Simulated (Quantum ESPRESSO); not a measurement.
**GeCl2 (invented, fluorite type): deformation potentials from strained cells**

Wanted: volume and shear deformation potentials of GeCl2 (invented, fluorite type), with elastic constants from the same runs. The cell was relaxed beforehand at this level; its volume lies 15.2 % over that of the starting entry.

Method: DFT LDA, scalar-relativistic, plane waves, PseudoDojo norm-conserving pseudopotentials, in Quantum ESPRESSO 7.5.

### Step 1. The starting structure

Symmetry: Fm-3m, No. 225, cubic system. The conventional cell has a = 6.395 Å, b = 6.395 Å, c = 6.395 Å, α = 90.00°, β = 90.00°, γ = 90.00°. Nearest to Ge lie 8 Cl at 2.77 Å. Nearest to Cl lie 4 Ge at 2.77 Å. Farther neighbours and most contacts between anions are not listed.

### Step 2. Ground state

The self-consistent density of the unstrained cell, on which its band runs build.

scf.in

```
&control
   calculation = 'scf'
   prefix = 'x'
   outdir = './tmp'
   pseudo_dir = './pseudo'
   tprnfor = .true.
   tstress = .true.
/
&system
   ibrav = 0
   nat = 3
   ntyp = 2
   ecutwfc = 78.0
   occupations = 'fixed'
   nbnd = 16
/
&electrons
   conv_thr = 1.0d-12
   mixing_beta = 0.7
   electron_maxstep = 100
/
ATOMIC_SPECIES
 Ge     72.6300  Ge.upf
 Cl     35.4500  Cl.upf
CELL_PARAMETERS angstrom
     0.000000000    3.197587237    3.197587237
     3.197587237    0.000000000    3.197587237
     3.197587237    3.197587237    0.000000000
ATOMIC_POSITIONS crystal
 Ge     0.000000000   0.000000000   0.000000000
 Cl     0.250000000   0.250000000   0.250000000
 Cl     0.750000000   0.750000000   0.750000000
K_POINTS automatic
 8 8 8 0 0 0
```

Launch:

```console
$ OMP_NUM_THREADS=1 mpirun -n 4 pw.x -nk 4 -in scf.in > scf.out
```

Output:

```text
Program PWSCF v.7.5

     This program is part of the open-source Quantum ESPRESSO suite
     for quantum simulation of materials; please cite
         "P. Giannozzi et al., J. Phys.:Condens. Matter 21 395502 (2009);
         "P. Giannozzi et al., J. Phys.:Condens. Matter 29 465901 (2017);
         "P. Giannozzi et al., J. Chem. Phys. 152 154105 (2020);
     in publications or presentations arising from this work. More details at

     Message from routine setup:
[...]
Total force =     0.000000     Total SCF correction =     0.000000

     Computing stress (Cartesian axis) and pressure

          total   stress  (Ry/bohr**3)                   (kbar)     P=        4.49
   0.00003050   0.00000000   0.00000000            4.49        0.00        0.00
   0.00000000   0.00003050   0.00000000            0.00        4.49        0.00
   0.00000000   0.00000000   0.00003050            0.00        0.00        4.49

     Writing all to output data dir ./tmp/x.save/ :
     XML data file, charge density, pseudopotentials, collected wavefunctions

   JOB DONE.
[key lines of the parts left out:]
!    total energy              =    -244.21331291 Ry
convergence has been achieved in  12 iterations
```

It took 19 s on 4 MPI ranks of Arm Neoverse V1, shared host; peak memory 0.09 GiB.

Numbers from this step:

- free energy: -3322.6914 eV
- energy per atom: -1107.5638 eV
- volume per atom: 21.80 Å³
- pressure: 0.449 GPa
- gap on the ground-state mesh: 2.259 eV

At this level the gap is 2.26 eV on the k-mesh of the self-consistent run, which can miss the band edges.

### Step 3. Effective masses

The curvature is taken from levels at small steps around each extremum, in 13 directions and at two step lengths.

bands.in

```
&control
  verbosity = 'high'
   calculation = 'bands'
   prefix = 'x'
   outdir = './tmp'
   pseudo_dir = './pseudo'
/
&system
  nbnd = 23
   ibrav = 0
   nat = 3
   ntyp = 2
   ecutwfc = 78.0
   occupations = 'fixed'
/
&electrons
  diago_full_acc = .true.
  diago_thr_init = 1.0d-9
   conv_thr = 1.0d-12
   mixing_beta = 0.7
   electron_maxstep = 100
/
ATOMIC_SPECIES
 Ge     72.6300  Ge.upf
 Cl     35.4500  Cl.upf
CELL_PARAMETERS angstrom
     0.000000000    3.197587237    3.197587237
     3.197587237    0.000000000    3.197587237
     3.197587237    3.197587237    0.000000000
ATOMIC_POSITIONS crystal
 Ge     0.000000000   0.000000000   0.000000000
 Cl     0.250000000   0.250000000   0.250000000
 Cl     0.750000000   0.750000000   0.750000000
K_POINTS crystal
 159
   0.000000000  0.210418372  0.210418372 1
   0.000000000  0.230774844  0.230774844 1
   0.020356473  0.210418372  0.230774844 1
   0.020356473  0.230774844  0.210418372 1
   0.014394200  0.224812572  0.239206771 1
  -0.014394200  0.224812572  0.210418372 1
   0.014394200  0.239206771  0.224812572 1
  -0.014394200  0.210418372  0.224812572 1
      [... 151 more points cut here ...]
```

Launch:

```console
$ OMP_NUM_THREADS=1 mpirun -n 4 pw.x -nk 4 -in bands.in > bands.out
```

Output:

```text
[banner, memory and clock lines left out]
Program PWSCF v.7.5

     Atomic positions and unit cell read from directory:
     ./tmp/x.save/

     Message from routine setup:
     using ibrav=0 with symmetry is DISCOURAGED, use correct ibrav instead

     G-vector sticks info

     bravais-lattice index     =            0
     lattice parameter (alat)  =       8.5455  a.u.
     unit-cell volume          =     441.2592 (a.u.)^3
     number of atoms/cell      =            3
     number of atomic types    =            2
     number of electrons       =        28.00
[...]
k = 0.2976 0.0288 0.0000 (  5104 PWs)   bands (ev):

[...]
8.7513  13.3624  13.7294  14.6250  17.1586  17.1864  18.4393

          k = 0.2976 0.0000 0.0288 (  5104 PWs)   bands (ev):

[...]
8.7513  13.3624  13.7294  14.6250  17.1586  17.1864  18.4393

     [... levels at further points cut ...]
          k =-0.6739-0.0332-0.0332 (  5139 PWs)   bands (ev):

   -19.0226 -19.0199 -19.0186 -19.0169 -19.0169  -9.2143  -8.5401  -2.8777
     0.5972   0.6052   3.6127   4.3135   4.3459   4.7440   8.0016  10.4087
    10.4347  12.3496  14.8626  15.0559  17.1606  17.1713  17.7091

     XML data file, pseudopotentials, collected wavefunctions
```

Elapsed: 73 s, on 4 MPI ranks; peak memory 0.08 GiB; 4.8 min of CPU time.

This step gave:

| Item | Value |
| --- | --- |
| gap | 2.234 eV |
| least direct gap at the extrema | 3.184 eV |

Principal masses from central differences at 0.008 and 0.03 1/Å; none where several bands meet, where no mass tensor could be fitted or where the gap at the point is too small for a parabola; 0.04 and 0.08 1/Å away from Γ, extrapolated to zero step, since the plane-wave count jumps with k. Band extrema:

| band | point | k1 | k2 | k3 | valleys in the zone | degeneracy | E - E_VBM (eV) | direct gap there (eV) | m1 (m_e) | m2 (m_e) | m3 (m_e) | DOS mass of one valley (m_e) | conductivity mass (m_e) | non-parabolicity (1/eV) |
| --- | --- | --- | --- | --- | --- | --- | --- | --- | --- | --- | --- | --- | --- | --- |
| conduction | Γ-X 0.42 | 0 | 0.2104 | 0.2104 | 6 | 1 | 2.234 | 3.514 | 0.335 | 0.335 | 0.926 | 0.47 | 0.426 | - |
| valence | L | 0 | 0 | -0.5 | 4 | 1 | 0 | 4.215 | 0.888 | 0.888 | 1.43 | 1.04 | 1.02 | - |
| valence | X | 0 | -0.5 | -0.5 | 3 | 1 | -0.342 | 3.184 | 0.404 | 3.63 | 3.63 | 1.75 | 0.991 | - |

The refined gap is 2.234 eV, 25 meV under the value on the ground-state mesh, which misses an extremum.

### Step 4. Ground state of the strained cell: uniform, +1 %

Uniform scaling of the cell gives the volume potentials and the stiffness against it.

The cell differs from the one that the last finished run ended in (a 4.522 → 4.567 Å, b 4.522 → 4.567 Å, c 4.522 → 4.567 Å).

scf.in, as its differences from that of step 2:

```diff
@@ -17,3 +17,3 @@
 &electrons
-   conv_thr = 1.0d-12
+   conv_thr = 1.0d-10
    mixing_beta = 0.7
@@ -25,5 +25,5 @@
 CELL_PARAMETERS angstrom
-     0.000000000    3.197587237    3.197587237
-     3.197587237    0.000000000    3.197587237
-     3.197587237    3.197587237    0.000000000
+     0.000000000    3.229563109    3.229563109
+     3.229563109    0.000000000    3.229563109
+     3.229563109    3.229563109    0.000000000
 ATOMIC_POSITIONS crystal
@@ -33,2 +33,2 @@
 K_POINTS automatic
- 8 8 8 0 0 0
+ 6 6 6 0 0 0
```

Launch:

```console
$ OMP_NUM_THREADS=1 mpirun -n 4 pw.x -nk 4 -in scf.in > scf.out
```

Output:

```text
[banner, memory and clock lines left out]
Program PWSCF v.7.5

     Message from routine setup:
     using ibrav=0 with symmetry is DISCOURAGED, use correct ibrav instead

     G-vector sticks info

     bravais-lattice index     =            0
     lattice parameter (alat)  =       8.6309  a.u.
     unit-cell volume          =     454.6298 (a.u.)^3
     number of atoms/cell      =            3
     number of atomic types    =            2
     number of electrons       =        28.00
[...]
atom    3 type  2   force =     0.00000000    0.00000000   -0.00000000

     Total force =     0.000000     Total SCF correction =     0.000000

     Computing stress (Cartesian axis) and pressure

          total   stress  (Ry/bohr**3)                   (kbar)     P=      -11.74
  -0.00007982  -0.00000000  -0.00000000          -11.74       -0.00       -0.00
  -0.00000000  -0.00007982  -0.00000000           -0.00      -11.74       -0.00
  -0.00000000  -0.00000000  -0.00007982           -0.00       -0.00      -11.74

     XML data file, charge density, pseudopotentials, collected wavefunctions
[key lines of the parts left out:]
!    total energy              =    -244.21296988 Ry
convergence has been achieved in  10 iterations
```

It took 8.7 s on 4 MPI ranks; peak memory 0.25 GiB; 34 s of CPU time.

The run ends at a pressure of -1.17 GPa.

### Step 5. Strained cell: uniform, +1 %

The levels at the band extrema in this cell.

bands.in

```
&control
  verbosity = 'high'
   calculation = 'bands'
   prefix = 'x'
   outdir = './tmp'
   pseudo_dir = './pseudo'
/
&system
  nbnd = 20
   ibrav = 0
   nat = 3
   ntyp = 2
   ecutwfc = 78.0
   occupations = 'fixed'
/
&electrons
  diago_full_acc = .true.
  diago_thr_init = 1.0d-9
   conv_thr = 1.0d-10
   mixing_beta = 0.7
   electron_maxstep = 100
/
ATOMIC_SPECIES
 Ge     72.6300  Ge.upf
 Cl     35.4500  Cl.upf
CELL_PARAMETERS angstrom
     0.000000000    3.229563109    3.229563109
     3.229563109    0.000000000    3.229563109
     3.229563109    3.229563109    0.000000000
ATOMIC_POSITIONS crystal
 Ge     0.000000000   0.000000000   0.000000000
 Cl     0.250000000   0.250000000   0.250000000
 Cl     0.750000000   0.750000000   0.750000000
K_POINTS crystal
 7
   0.000000000  0.210418372  0.210418372 1
   0.210418372  0.000000000  0.210418372 1
   0.210418372  0.210418372  0.000000000 1
   0.000000000  0.500000000  0.000000000 1
   0.500000000  0.000000000  0.000000000 1
   0.000000000  0.000000000  0.500000000 1
   0.500000000  0.500000000  0.500000000 1
```

Launch:

```console
$ OMP_NUM_THREADS=1 mpirun -n 4 pw.x -nk 4 -in bands.in > bands.out
```

Output:

```text
[banner, memory and clock lines left out]
Program PWSCF v.7.5

     Atomic positions and unit cell read from directory:
     ./tmp/x.save/

     Message from routine setup:
     using ibrav=0 with symmetry is DISCOURAGED, use correct ibrav instead

     G-vector sticks info

     bravais-lattice index     =            0
     lattice parameter (alat)  =       8.6309  a.u.
     unit-cell volume          =     454.6298 (a.u.)^3
     number of atoms/cell      =            3
     number of atomic types    =            2
     number of electrons       =        28.00
[...]
8.3245  13.0389  13.3238  14.1649

          k = 0.0000-0.0000 0.2976 (  5289 PWs)   bands (ev):

[...]
8.3245  13.0389  13.3238  14.1649

          k = 0.3536-0.3536 0.3536 (  5252 PWs)   bands (ev):

[...]
9.5669  13.1008  14.0921  14.0921

     [... levels at further points cut ...]
          k = 0.3536 0.3536 0.3536 (  5252 PWs)   bands (ev):

   -19.4497 -19.4495 -19.4495 -19.4471 -19.4471  -9.3042  -9.2423  -2.2323
     1.6840   1.6840   1.6858   2.4272   2.4272   4.6623   8.8667   8.8667
     9.5669  13.1008  14.0921  14.0921

     XML data file, pseudopotentials, collected wavefunctions
```

Run time: 3.1 s. Hardware: 4 MPI ranks; peak memory 0.25 GiB; 12 s of CPU time.

From the highest filled level of the list; bands 1 to 14 are filled. Levels at the listed points:

| k1 | k2 | k3 | band 12 (eV) | band 13 (eV) | band 14 (eV) | band 15 (eV) | band 16 (eV) | band 17 (eV) |
| --- | --- | --- | --- | --- | --- | --- | --- | --- |
| 0 | 0.2104 | 0.2104 | -1.341 | -1.16 | -1.16 | 2.311 | 3.662 | 3.662 |
| 0.2104 | 0 | 0.2104 | -1.341 | -1.16 | -1.16 | 2.311 | 3.662 | 3.662 |
| 0.2104 | 0.2104 | 0 | -1.341 | -1.16 | -1.16 | 2.311 | 3.662 | 3.662 |
| 0 | 0.5 | 0 | -2.235 | -2.235 | 0 | 4.205 | 4.205 | 4.905 |
| 0.5 | 0 | 0 | -2.235 | -2.235 | 0 | 4.205 | 4.205 | 4.905 |
| 0 | 0 | 0.5 | -2.235 | -2.235 | 0 | 4.205 | 4.205 | 4.905 |
| 0.5 | 0.5 | 0.5 | -2.235 | -2.235 | 0 | 4.205 | 4.205 | 4.905 |

### Step 6. Ground state of the strained cell: uniform, -1 %

The opposite sign, so that central differences cancel the even orders.

The cell differs from the one that the last finished run ended in (a 4.567 → 4.477 Å, b 4.567 → 4.477 Å, c 4.567 → 4.477 Å).

scf.in, as its differences from that of step 4:

```diff
@@ -25,5 +25,5 @@
 CELL_PARAMETERS angstrom
-     0.000000000    3.229563109    3.229563109
-     3.229563109    0.000000000    3.229563109
-     3.229563109    3.229563109    0.000000000
+     0.000000000    3.165611365    3.165611365
+     3.165611365    0.000000000    3.165611365
+     3.165611365    3.165611365    0.000000000
 ATOMIC_POSITIONS crystal
```

Launch:

```console
$ OMP_NUM_THREADS=1 mpirun -n 4 pw.x -nk 4 -in scf.in > scf.out
```

Output:

```text
[banner, memory and clock lines left out]
Program PWSCF v.7.5

     Message from routine setup:
     using ibrav=0 with symmetry is DISCOURAGED, use correct ibrav instead

     G-vector sticks info

     bravais-lattice index     =            0
     lattice parameter (alat)  =       8.4600  a.u.
     unit-cell volume          =     428.1534 (a.u.)^3
     number of atoms/cell      =            3
     number of atomic types    =            2
     number of electrons       =        28.00
[...]
atom    3 type  2   force =    -0.00000000    0.00000000    0.00000000

     Total force =     0.000000     Total SCF correction =     0.000000

     Computing stress (Cartesian axis) and pressure

          total   stress  (Ry/bohr**3)                   (kbar)     P=       23.02
   0.00015648  -0.00000000  -0.00000000           23.02       -0.00       -0.00
  -0.00000000   0.00015648  -0.00000000           -0.00       23.02       -0.00
  -0.00000000  -0.00000000   0.00015648           -0.00       -0.00       23.02

     XML data file, charge density, pseudopotentials, collected wavefunctions
[key lines of the parts left out:]
!    total energy              =    -244.21209491 Ry
convergence has been achieved in  11 iterations
```

Elapsed: 8.1 s, on 4 MPI ranks; peak memory 0.25 GiB; 32 s of CPU time.

The run ends at a pressure of 2.30 GPa.

### Step 7. Strained cell: uniform, -1 %

bands.in, as its differences from that of step 5:

```diff
@@ -26,5 +26,5 @@
 CELL_PARAMETERS angstrom
-     0.000000000    3.229563109    3.229563109
-     3.229563109    0.000000000    3.229563109
-     3.229563109    3.229563109    0.000000000
+     0.000000000    3.165611365    3.165611365
+     3.165611365    0.000000000    3.165611365
+     3.165611365    3.165611365    0.000000000
 ATOMIC_POSITIONS crystal
```

Launch:

```console
$ OMP_NUM_THREADS=1 mpirun -n 4 pw.x -nk 4 -in bands.in > bands.out
```

Output:

```text
[banner, memory and clock lines left out]
Program PWSCF v.7.5

     Atomic positions and unit cell read from directory:
     ./tmp/x.save/

     Message from routine setup:
     using ibrav=0 with symmetry is DISCOURAGED, use correct ibrav instead

     G-vector sticks info

     bravais-lattice index     =            0
     lattice parameter (alat)  =       8.4600  a.u.
     unit-cell volume          =     428.1534 (a.u.)^3
     number of atoms/cell      =            3
     number of atomic types    =            2
     number of electrons       =        28.00
[...]
9.1731  13.6735  14.1433  15.1001

          k = 0.0000-0.0000 0.2976 (  4977 PWs)   bands (ev):

[...]
9.1731  13.6735  14.1433  15.1001

          k = 0.3536-0.3536 0.3536 (  4988 PWs)   bands (ev):

[...]
10.6869  13.8330  14.8473  14.8473

     [... levels at further points cut ...]
          k = 0.3536 0.3536 0.3536 (  4988 PWs)   bands (ev):

   -18.5806 -18.5784 -18.5784 -18.5763 -18.5763  -8.7824  -8.7095  -1.5596
     2.1881   2.1881   2.2289   2.9820   2.9820   5.5807   9.7997   9.7997
    10.6869  13.8330  14.8473  14.8473

     XML data file, pseudopotentials, collected wavefunctions
```

It took 2.7 s on 4 MPI ranks; peak memory 0.25 GiB; 10 s of CPU time.

From the highest filled level of the list; bands 1 to 14 are filled. Levels at the listed points:

| k1 | k2 | k3 | band 12 (eV) | band 13 (eV) | band 14 (eV) | band 15 (eV) | band 16 (eV) | band 17 (eV) |
| --- | --- | --- | --- | --- | --- | --- | --- | --- |
| 0 | 0.2104 | 0.2104 | -1.491 | -1.407 | -1.407 | 2.147 | 3.592 | 3.592 |
| 0.2104 | 0 | 0.2104 | -1.491 | -1.407 | -1.407 | 2.147 | 3.592 | 3.592 |
| 0.2104 | 0.2104 | 0 | -1.491 | -1.407 | -1.407 | 2.147 | 3.592 | 3.592 |
| 0 | 0.5 | 0 | -2.599 | -2.599 | 0 | 4.219 | 4.219 | 5.106 |
| 0.5 | 0 | 0 | -2.599 | -2.599 | 0 | 4.219 | 4.219 | 5.106 |
| 0 | 0 | 0.5 | -2.599 | -2.599 | 0 | 4.219 | 4.219 | 5.106 |
| 0.5 | 0.5 | 0.5 | -2.599 | -2.599 | 0 | 4.219 | 4.219 | 5.106 |

### Step 8. Ground state of the strained cell: along z, +1 %

A stretch along z lowers the symmetry: it can split degenerate edges and shift valleys on the z axis against those on x and y.

The cell differs from the one that the last finished run ended in (a 4.477 → 4.545 Å, b 4.477 → 4.545 Å, c 4.477 → 4.522 Å, γ 60.0 → 59.7°).

scf.in, as its differences from that of step 6:

```diff
@@ -25,5 +25,5 @@
 CELL_PARAMETERS angstrom
-     0.000000000    3.165611365    3.165611365
-     3.165611365    0.000000000    3.165611365
-     3.165611365    3.165611365    0.000000000
+     0.000000000    3.197587237    3.229563109
+     3.197587237    0.000000000    3.229563109
+     3.197587237    3.197587237    0.000000000
 ATOMIC_POSITIONS crystal
```

Launch:

```console
$ OMP_NUM_THREADS=1 mpirun -n 4 pw.x -nk 4 -in scf.in > scf.out
```

Output:

```text
[banner, memory and clock lines left out]
Program PWSCF v.7.5

     Message from routine setup:
     using ibrav=0 with symmetry is DISCOURAGED, use correct ibrav instead

     G-vector sticks info

     bravais-lattice index     =            0
     lattice parameter (alat)  =       8.5883  a.u.
     unit-cell volume          =     445.6718 (a.u.)^3
     number of atoms/cell      =            3
     number of atomic types    =            2
     number of electrons       =        28.00
[...]
atom    3 type  2   force =     0.00000000   -0.00000000    0.00000000

     Total force =     0.000000     Total SCF correction =     0.000000

     Computing stress (Cartesian axis) and pressure

          total   stress  (Ry/bohr**3)                   (kbar)     P=       -1.13
   0.00001214   0.00000000  -0.00000000            1.79        0.00       -0.00
   0.00000000   0.00001214  -0.00000000            0.00        1.79       -0.00
  -0.00000000  -0.00000000  -0.00004727           -0.00       -0.00       -6.95

     XML data file, charge density, pseudopotentials, collected wavefunctions
[key lines of the parts left out:]
!    total energy              =    -244.21327366 Ry
convergence has been achieved in  10 iterations
```

It took 16 s on 4 MPI ranks; peak memory 0.25 GiB.

The run ends at a pressure of -0.11 GPa.

(Part 1 of 3 ends here.)

[Launcher and loader lines and one remark on files are left out of these logs.]

[Logs are printed without paths, hosts, clocks, repeated set-up lines and the standing remarks that a program may print on its own settings, such as how far it seeks lower states.]

[Hosts, paths, dates, database ids (printed as entryN), source tags and the programs' standing remarks are cut or masked in the printed files.]
